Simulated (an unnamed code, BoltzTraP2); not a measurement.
# GeF2 (invented, rutile type): deformation potentials from strained cells

Wanted: volume and shear deformation potentials of GeF2 (invented, rutile type), with elastic constants from the same runs. The cell was relaxed beforehand at this level; its volume lies 31.2 % over that of the starting entry.

Main program and level: unnamed code; DFT PBEsol, scalar-relativistic, plane waves, PAW.

## 1. Set-up

Symmetry: P4_2/mnm, No. 136, tetragonal system. Conventional cell: a = 5.163 Å, b = 5.163 Å, c = 3.492 Å, α = 90.00°, β = 90.00°, γ = 90.00°. Nearest to Ge lie 6 F at 2.21 to 2.26 Å. Nearest to F lie 3 Ge at 2.21 to 2.26 Å. Farther neighbours and most contacts between anions are not listed.

## 2. Tight relaxation

The runs that follow take small differences, which need a base closer to rest than an ordinary relaxation gives.

File input.yaml:

```yaml
crystal:
  lattice:
    - [5.1632894328, 0.0, 0.0]
    - [0.0, 5.1632894328, 0.0]
    - [0.0, 0.0, 3.4919052623]
  atoms:
    - { symbol: Ge, position: [0.0, 0.0, 0.0] }
    - { symbol: Ge, position: [0.5, 0.5, 0.5] }
    - { symbol: F, position: [0.3024335637, 0.3024335637, 0.0] }
    - { symbol: F, position: [0.6975664363, 0.6975664363, 0.0] }
    - { symbol: F, position: [0.8024335637, 0.1975664363, 0.5] }
    - { symbol: F, position: [0.1975664363, 0.8024335637, 0.5] }
kpoints:
  mp_grid: { grid: [6, 6, 8] }
hamiltonian:
  xc: pbesol
scf:
  occupations: { method: fixed }
output:
  forces: true
  stress: true
  eigenvalues: true
relax:
  adjacent_minimum: "off"
  f_tol: 0.001
  max_steps: 60
  cell: { stress_tol: 0.01 }
```

Launch:

```bash
> dft run input.yaml --threads 4 --pin off --max-ram 9216MiB --backend cpu --events-out ev --progress --plain --runs-dir out
```

Numbers of over 12 decimals in the logs are rounded to 6 here.

Log:

```text
Engine: dft, x86_64-unknown-linux-gnu
Pseudopotentials: kind: paw
Pseudopotential: Ge, paw, valence charge 14, recommended cutoff 420 eV (normal), Ge.paw
Pseudopotential: F, paw, valence charge 7, recommended cutoff 420 eV (normal), F.paw
Functional definition: PBEsol
  exchange = pbesol_x
  correlation = pbesol_c
Crystal: 6 atoms, lattice volume = 93.093 Å³
[...]
cell:  # Å, volume = 93.1183 Å³
    - [5.163383, 0.0, 0.0]
    - [0.0, 5.163383, 0.0]
    - [0.0, 0.0, 3.492742]
  atoms:
    - { symbol: Ge, position: [0, 0.0, 0.0] }
    - { symbol: Ge, position: [0.5, 0.5, 0.5] }
    - { symbol: F, position: [0.302464, 0.302464, 0.0] }
    - { symbol: F, position: [0.697536, 0.697536, 0.0] }
    - { symbol: F, position: [0.802464, 0.197536, 0.5] }
    - { symbol: F, position: [0.197536, 0.802464, 0.5] }
[key lines of the parts left out:]
SCF converged after 7 iterations
Free energy (F): -11709.076538 eV
Fermi energy:    4.284397 eV
P = ⅓ Tr σ = 0.0055 GPa (0.055 kbar)
```

Wall time 3.1 s (4 threads of Intel Xeon 6975P-C (Granite Rapids), shared host); peak memory 0.52 GiB.

Little changed from the start: no atom moved by 0.005 Å and no cell edge by 0.1 %.

Numbers from this step:

| Item | Value |
| --- | --- |
| free energy | -11709.0765 eV |
| pressure | 0.005456 GPa |
| energy per atom | -1951.5128 eV |
| volume per atom | 15.52 Å³ |
| VBM k | 0, 0, 0.25 |
| CBM k | 0, 0, 0 |
| gap on the ground-state mesh | 2.776 eV |
| direct gap on the ground-state mesh | 2.876 eV |

## 3. Effective masses

The curvature is taken from levels at small steps around each extremum, in 13 directions and at two step lengths.

File input.yaml:

```yaml
crystal:
  lattice:
    - [5.1633829729, 0.0, 0.0]
    - [0.0, 5.1633829729, 0.0]
    - [0.0, 0.0, 3.4927424913]
  atoms:
    - { symbol: Ge, position: [0.0, 0.0, 0.0] }
    - { symbol: Ge, position: [0.5, 0.5, 0.5] }
    - { symbol: F, position: [0.3024637504, 0.3024637504, 0.0] }
    - { symbol: F, position: [0.6975362496, 0.6975362496, 0.0] }
    - { symbol: F, position: [0.8024637504, 0.1975362496, 0.5] }
    - { symbol: F, position: [0.1975362496, 0.8024637504, 0.5] }
kpoints:
  mp_grid: { grid: [6, 6, 8] }
hamiltonian:
  xc: pbesol
scf:
  occupations: { method: gaussian, width: 0.01 }
  n_extra_bands: 12
output:
  eigenvalues: true
  eigenstates:
    kpoints:
      - [0.0, 0.0, 0.0]
      - [0.006574223, 0.0, 0.0]
      - [0.0, 0.006574223, 0.0]
      - [0.0, 0.0, 0.004447098]
      - [0.004648678, 0.004648678, 0.0]
      - [0.004648678, -0.004648678, 0.0]
      - [0.004648678, 0.0, 0.003144573]
      - [0.004648678, 0.0, -0.003144573]
      [... 151 more points cut here ...]
checkpoint:
  read: start.run
  write: ck
  compress: false
  write_wavefunctions: false
  write_every: 100000
```

Log:

```text
Warning: checkpoint.read: basis.xc_grid differs: saved 2, current 1 (points along each axis for each point of the dense box; where the key is left out runs that use forces, runs that use the stress, dielectric runs by a finite field, finite-displacement phonons, runs of phonons.displacement_patterns under a GGA or a meta-GGA, phonons by method: dfpt, dielectric runs by the response, runs on support functions, runs on [...]
[...]
--- Band table (eV; the first three rows and the last of 50) ---
  k-point 0: bands = [... 24 lower, 0.7559, 0.7559, 1.0553, 4.1840, 7.0603, 7.0603, 9.8544, 10.4753, ... 8 higher]
  k-point 1: bands = [... 24 lower, 0.7366, 0.9038, 1.0117, 4.2440, 7.3988, 7.3988, 9.4462, 10.4680, ... 8 higher]
  k-point 2: bands = [... 24 lower, 0.6662, 0.8821, 1.9131, 4.2844, 8.2167, 8.2167, 8.8415, 10.1312, ... 8 higher]
  k-point 49: bands = [... 24 lower, 0.7046, 0.7046, 2.9789, 2.9789, 9.0431, 9.0431, 9.3098, 9.3098, ... 8 higher]
[key lines of the parts left out:]
SCF converged after 2 iterations
Free energy (F): -11709.076706 eV
Fermi energy:    5.672375 eV
```

The job ended after 3.1 s (4 threads; peak memory 0.58 GiB).

Numbers from this step:

| Quantity | Value |
| --- | --- |
| free energy | -11709.0767 eV |
| gap | 2.770 eV |
| least direct gap at the extrema | 2.876 eV |

Principal masses from central differences at 0.008 and 0.03 1/Å; none where several bands meet, where no mass tensor could be fitted or where the gap at the point is too small for a parabola. Band extrema:

```
      band             point      k1      k2      k3  valleys in the zone  degeneracy  E - E_VBM (eV)  direct gap there (eV)  m1 (m_e)  m2 (m_e)  m3 (m_e)  DOS mass of one valley (m_e)  conductivity mass (m_e)  non-parabolicity (1/eV)
conduction                 Γ       0       0       0                    1           2            2.77                  2.876         -         -         -                             -                        -                        -
conduction  (0.25,0.25,-0.5)  0.2467  0.2467    -0.5                    4           1           3.204                  3.808     0.292     0.824      14.8                          1.53                    0.638                        -
   valence          Γ-Z 0.45       0       0  0.2227                    2           1               0                  3.727      1.02      1.02      1.83                          1.24                      1.2                        -
```

The refined gap is 2.770 eV, 6 meV under the value on the ground-state mesh, which misses an extremum.

## 4. Strained cell: uniform, +0.5 %

Uniform scaling of the cell gives the volume potentials and the stiffness against it.

The cell differs from the one that the last finished run ended in (a 5.163 → 5.189 Å, b 5.163 → 5.189 Å, c 3.493 → 3.510 Å).

File input.yaml:

```yaml
crystal:
  lattice:
    - [5.1891998878, 0.0, 0.0]
    - [0.0, 5.1891998878, 0.0]
    - [0.0, 0.0, 3.5102062038]
  atoms:
    - { symbol: Ge, position: [0.0, 0.0, 0.0] }
    - { symbol: Ge, position: [0.5, 0.5, 0.5] }
    - { symbol: F, position: [0.3024637504, 0.3024637504, 0.0] }
    - { symbol: F, position: [0.6975362496, 0.6975362496, 0.0] }
    - { symbol: F, position: [0.8024637504, 0.1975362496, 0.5] }
    - { symbol: F, position: [0.1975362496, 0.8024637504, 0.5] }
kpoints:
  mp_grid: { grid: [4, 4, 6] }
hamiltonian:
  xc: pbesol
scf:
  occupations: { method: gaussian, width: 0.01 }
  n_extra_bands: 9
output:
  forces: true
  stress: true
  eigenvalues: true
  eigenstates:
    kpoints:
      - [0.0, 0.0, 0.0]
      - [-0.246707112, -0.246669687, 0.5]
      - [-0.246707112, 0.246669687, 0.5]
      - [0.0, 0.0, -0.222746114]
  write_potential: true
  volumetric_format: npy
relax:
  adjacent_minimum: "off"
  f_tol: 0.002
  max_steps: 30
```

Log:

```text
[...]
F+E_penalty+E_count = -11709.07171003 eV   max|allowed force component| = 8.028e-6 eV/Å
  atoms:
    - { symbol: Ge, position: [0, 0, 0] }
    - { symbol: Ge, position: [0.500000, 0.500000, 0.500000] }
    - { symbol: F, position: [0.302910, 0.302910, 0] }
    - { symbol: F, position: [0.697090, 0.697090, 0] }
    - { symbol: F, position: [0.802910, 0.197090, 0.500000] }
    - { symbol: F, position: [0.197090, 0.802910, 0.500000] }
[key lines of the parts left out:]
SCF converged after 6 iterations
Free energy (F): -11709.071710 eV
Fermi energy:    5.444153 eV
P = ⅓ Tr σ = -1.1036 GPa (-11.036 kbar)
```

Elapsed: 1.9 s, on 4 threads; peak memory 0.48 GiB; 6.7 s of CPU time.

No atom moved by 0.005 Å in the relaxation.

A gap read on the k-mesh alone can miss the band edges.

From the run's Fermi level; bands 1 to 28 are filled. Levels at the listed points:

```
     k1       k2       k3  band 26 (eV)  band 27 (eV)  band 28 (eV)  band 29 (eV)  band 30 (eV)  band 31 (eV)
      0        0        0        -4.802        -4.508        -1.508         1.419         1.419         4.185
-0.2467  -0.2467      0.5        -4.905        -2.325        -1.981         1.841         3.226         3.944
-0.2467   0.2467      0.5        -4.905        -2.325        -1.981         1.841         3.226         3.944
      0        0  -0.2227        -4.641        -3.924          -1.4         2.359         2.359         3.296
```

The pressure is -1.10 GPa.

## 5. Strained cell: uniform, -0.5 %

The opposite sign, so that central differences cancel the even orders.

The cell differs from the one that the last finished run ended in (a 5.189 → 5.138 Å, b 5.189 → 5.138 Å, c 3.510 → 3.475 Å).

Edit input.yaml of step 4 so:

```diff
@@ -2,5 +2,5 @@
   lattice:
-    - [5.1891998878, 0.0, 0.0]
-    - [0.0, 5.1891998878, 0.0]
-    - [0.0, 0.0, 3.5102062038]
+    - [5.1375660581, 0.0, 0.0]
+    - [0.0, 5.1375660581, 0.0]
+    - [0.0, 0.0, 3.4752787789]
   atoms:
```

Log:

```text
[...]
Crystal: 6 atoms, lattice volume = 91.729 Å³
Basis set: ecut = 420 eV, 1787 PW (Γ), exchange–correlation on 72×72×48 points (8 copies of the dense FFT grid, shifted against one another)
Bands: 37, of which v1, the nominal top of the filled ones, is band 28 counted from 1 (27 counted from 0)
Symmetry: 16 space group operations
[...]
--- Relaxed structure (3 steps of the walk, 3 accepted, 0 SCFs on fresh bases) ---
  F+E_penalty+E_count = -11709.07121849 eV   max|allowed force component| = 1.681e-5 eV/Å
  atoms:
    - { symbol: Ge, position: [0, 0, 0] }
    - { symbol: Ge, position: [0.500000, 0.500000, 0.5] }
    - { symbol: F, position: [0.302105, 0.302105, 0] }
    - { symbol: F, position: [0.697895, 0.697895, 0] }
    - { symbol: F, position: [0.802105, 0.197895, 0.5] }
    - { symbol: F, position: [0.197895, 0.802105, 0.5] }
[key lines of the parts left out:]
SCF converged after 5 iterations
Free energy (F): -11709.071218 eV
Fermi energy:    5.892391 eV
P = ⅓ Tr σ = 1.2021 GPa (12.021 kbar)
```

Run time: 1.9 s. Hardware: 4 threads; peak memory 0.47 GiB.

No atom moved by 0.005 Å in the relaxation.

From the run's Fermi level; bands 1 to 28 are filled. Levels at the listed points:

```
     k1       k2       k3  band 26 (eV)  band 27 (eV)  band 28 (eV)  band 29 (eV)  band 30 (eV)  band 31 (eV)
      0        0        0         -5.02        -4.715        -1.457         1.369         1.369         4.194
-0.2467  -0.2467      0.5        -5.136        -2.338        -1.975         1.817         3.229         4.021
-0.2467   0.2467      0.5        -5.136        -2.338        -1.975         1.817         3.229         4.021
      0        0  -0.2227        -4.858        -4.014        -1.352         2.342         2.342         3.283
```

The pressure is 1.20 GPa.

## 6. Strained cell: along x, +0.5 %

A stretch along x gives the potentials and stresses for that axis.

The cell differs from the one that the last finished run ended in (a 5.138 → 5.189 Å, b 5.138 → 5.163 Å, c 3.475 → 3.493 Å).

Edit input.yaml of step 5 so:

```diff
@@ -2,5 +2,5 @@
   lattice:
-    - [5.1375660581, 0.0, 0.0]
-    - [0.0, 5.1375660581, 0.0]
-    - [0.0, 0.0, 3.4752787789]
+    - [5.1891998878, 0.0, 0.0]
+    - [0.0, 5.1633829729, 0.0]
+    - [0.0, 0.0, 3.4927424913]
   atoms:
```

Log:

```text
[...]
Crystal: 6 atoms, lattice volume = 93.584 Å³
Basis set: ecut = 420 eV, 1835 PW (Γ), exchange–correlation on 72×72×48 points (8 copies of the dense FFT grid, shifted against one another)
Bands: 37, of which v1, the nominal top of the filled ones, is band 28 counted from 1 (27 counted from 0)
Symmetry: 8 space group operations
[...]
F+E_penalty+E_count = -11709.07579902 eV   max|allowed force component| = 2.821e-4 eV/Å
  atoms:
    - { symbol: Ge, position: [0.0, 0.0, 0.0] }
    - { symbol: Ge, position: [0.5, 0.500000, 0.500000] }
    - { symbol: F, position: [0.3024637504, 0.302464, 0.0] }
    - { symbol: F, position: [0.6975362496, 0.697536, 0.0] }
    - { symbol: F, position: [0.8024637504, 0.197536, 0.500000] }
    - { symbol: F, position: [0.197536, 0.802464, 0.500000] }
[key lines of the parts left out:]
SCF converged after 2 iterations
Free energy (F): -11709.075799 eV
Fermi energy:    5.596316 eV
P = ⅓ Tr σ = -0.3531 GPa (-3.531 kbar)
```

It took 1.7 s on 4 threads; peak memory 0.49 GiB.

Hardly anything moved in the relaxation; the energy changed by under 0.2 meV an atom.

From the run's Fermi level; bands 1 to 28 are filled. Levels at the listed points:

```
     k1       k2       k3  band 26 (eV)  band 27 (eV)  band 28 (eV)  band 29 (eV)  band 30 (eV)  band 31 (eV)
      0        0        0        -4.874        -4.582        -1.487           1.4         1.404         4.195
-0.2467  -0.2467      0.5        -4.988        -2.337        -1.988         1.821         3.211         3.962
-0.2467   0.2467      0.5        -4.988        -2.337        -1.988         1.821         3.211         3.962
      0        0  -0.2227        -4.718        -3.958        -1.383          2.35         2.359         3.287
```

## 7. Strained cell: along x, -0.5 %

The opposite sign, so that central differences cancel the even orders.

The cell differs from the one that the last finished run ended in (a 5.189 → 5.138 Å).

Edit input.yaml of step 6 so:

```diff
@@ -2,3 +2,3 @@
   lattice:
-    - [5.1891998878, 0.0, 0.0]
+    - [5.1375660581, 0.0, 0.0]
     - [0.0, 5.1633829729, 0.0]
```

Log:

```text
[...]
Crystal: 6 atoms, lattice volume = 92.653 Å³
Basis set: ecut = 420 eV, 1823 PW (Γ), exchange–correlation on 72×72×48 points (8 copies of the dense FFT grid, shifted against one another)
Bands: 37, of which v1, the nominal top of the filled ones, is band 28 counted from 1 (27 counted from 0)
Symmetry: 8 space group operations
[...]
F+E_penalty+E_count = -11709.07579989 eV   max|allowed force component| = 1.456e-3 eV/Å
  atoms:
    - { symbol: Ge, position: [0.0, 0.0, 0.0] }
    - { symbol: Ge, position: [0.500000, 0.5, 0.500000] }
    - { symbol: F, position: [0.3024637504, 0.3024637504, 0.0] }
    - { symbol: F, position: [0.6975362496, 0.697536, 0.0] }
    - { symbol: F, position: [0.8024637504, 0.1975362496, 0.500000] }
    - { symbol: F, position: [0.1975362496, 0.8024637504, 0.500000] }
[key lines of the parts left out:]
SCF converged after 2 iterations
Free energy (F): -11709.075800 eV
Fermi energy:    5.734571 eV
P = ⅓ Tr σ = 0.3736 GPa (3.736 kbar)
```

It took 1.7 s on 4 threads; peak memory 0.49 GiB.

No atom moved by 0.005 Å in the relaxation.

From the run's Fermi level; bands 1 to 28 are filled. Levels at the listed points:

```
     k1       k2       k3  band 26 (eV)  band 27 (eV)  band 28 (eV)  band 29 (eV)  band 30 (eV)  band 31 (eV)
      0        0        0        -4.932        -4.638        -1.475         1.386          1.39         4.184
-0.2467  -0.2467      0.5        -5.049        -2.327        -1.969         1.838         3.242         4.005
-0.2467   0.2467      0.5        -5.049        -2.327        -1.969         1.838         3.242         4.005
      0        0  -0.2227        -4.778        -3.979        -1.367         2.344         2.353         3.292
```

## 8. Strained cell: along z, +0.5 %

A stretch along z gives the potentials and stresses for that axis.

The cell differs from the one that the last finished run ended in (a 5.138 → 5.163 Å, c 3.493 → 3.510 Å).

Edit input.yaml of step 7 so:

```diff
@@ -2,5 +2,5 @@
   lattice:
-    - [5.1375660581, 0.0, 0.0]
+    - [5.1633829729, 0.0, 0.0]
     - [0.0, 5.1633829729, 0.0]
-    - [0.0, 0.0, 3.4927424913]
+    - [0.0, 0.0, 3.5102062038]
   atoms:
```

Log:

```text
[...]
Crystal: 6 atoms, lattice volume = 93.584 Å³
Basis set: ecut = 420 eV, 1851 PW (Γ), exchange–correlation on 72×72×48 points (8 copies of the dense FFT grid, shifted against one another)
Bands: 37, of which v1, the nominal top of the filled ones, is band 28 counted from 1 (27 counted from 0)
Symmetry: 16 space group operations
[...]
--- Relaxed structure (3 steps of the walk, 3 accepted, 0 SCFs on fresh bases) ---
  F+E_penalty+E_count = -11709.07572306 eV   max|allowed force component| = 7.734e-6 eV/Å
  atoms:
    - { symbol: Ge, position: [0, 0, 0.0] }
    - { symbol: Ge, position: [0.5, 0.5, 0.500000] }
    - { symbol: F, position: [0.302921, 0.302921, 0.0] }
    - { symbol: F, position: [0.697079, 0.697079, 0.0] }
    - { symbol: F, position: [0.802921, 0.197079, 0.500000] }
    - { symbol: F, position: [0.197079, 0.802921, 0.500000] }
[key lines of the parts left out:]
SCF converged after 6 iterations
Free energy (F): -11709.075723 eV
Fermi energy:    5.580391 eV
P = ⅓ Tr σ = -0.4124 GPa (-4.124 kbar)
```

The job ended after 2 s (4 threads; peak memory 0.48 GiB).

From the run's Fermi level; bands 1 to 28 are filled. Levels at the listed points:

```
     k1       k2       k3  band 26 (eV)  band 27 (eV)  band 28 (eV)  band 29 (eV)  band 30 (eV)  band 31 (eV)
      0        0        0        -4.858        -4.563        -1.497         1.405         1.405         4.175
-0.2467  -0.2467      0.5        -4.966        -2.315        -1.963         1.858         3.256         3.987
-0.2467   0.2467      0.5        -4.966        -2.315        -1.963         1.858         3.256         3.987
      0        0  -0.2227          -4.7        -3.944        -1.385         2.353         2.353         3.302
```

(Part 1 of 2 ends here.)

[Launcher and loader lines and one remark on files are left out of these logs.]

[Logs are printed without paths, hosts, clocks, repeated set-up lines and the standing remarks that a program may print on its own settings, such as how far it seeks lower states.]

[Hosts, paths, dates, database ids (printed as entryN), source tags and the programs' standing remarks are cut or masked in the printed files.]
